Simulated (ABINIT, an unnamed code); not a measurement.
Computed results, one entry a study.

```json
{"subject": "KBeBr3 (Pm-3m): modes at Γ and the response to a field", "lattice_ang": [[4.8575, 0.0, 0.0], [0.0, 4.8575, 0.0], [0.0, 0.0, 4.8575]], "atoms": [["K", 0.0, 0.0, 0.0], ["Be", 0.5, 0.5, 0.5], ["Br", 0.5, 0.5, 0.0], ["Br", 0.5, 0.0, 0.5], ["Br", 0.0, 0.5, 0.5]], "method": "DFT LDA, scalar-relativistic, plane waves, PseudoDojo norm-conserving pseudopotentials", "program": "ABINIT 10.8.3", "settings_of_one_run": "cutoff 38 Ha, 4×4×4 k-mesh, nonlocal form spherical harmonics, fixed occupations, q point (0, 0, 0), field response on, tolvrs 1.00e-10", "notes": "The structure was built from a prototype and need not be the compound’s stable phase.", "results": {"space_group_after_relaxation": "Pm-3m", "volume_per_atom": "22.9 Å³", "highest_optical_zone_centre_mode_no_lo_to_term": "130.4 cm⁻¹", "lowest_optical_zone_centre_mode": "-280.9 cm⁻¹", "mean_high_frequency_dielectric_constant": "4.62", "largest_born_charge_in_size_third_of_the_trace": "3.13 e"}}
```

Measured cost of this study's runs, whether or not they are used above (LDA, KBeBr3, 5 atoms, k-mesh 4×4×4), on shared hosts:

| program | run | cutoff | hardware | runs | wall time |
| --- | --- | --- | --- | --- | --- |
| unnamed code | SCF | 1034 eV | 4 threads of Arm Neoverse V1 | 1 | 1.4 s |
| unnamed code | cell relaxation | 1034 eV | 4 threads of Arm Neoverse V1 | 2 | 4 to 11 s each |

Each time is that of one step. Some steps read the files of earlier runs, which need not all be listed here.

[Host names and launcher messages were left out of these logs when they were recorded.]

[Logs are printed without paths, hosts, clocks, repeated set-up lines and the standing remarks that a program may print on its own settings, such as how far it seeks lower states.]

[Hosts, paths, dates, database ids (printed as entryN), source tags and the programs' standing remarks are cut or masked in the printed files.]
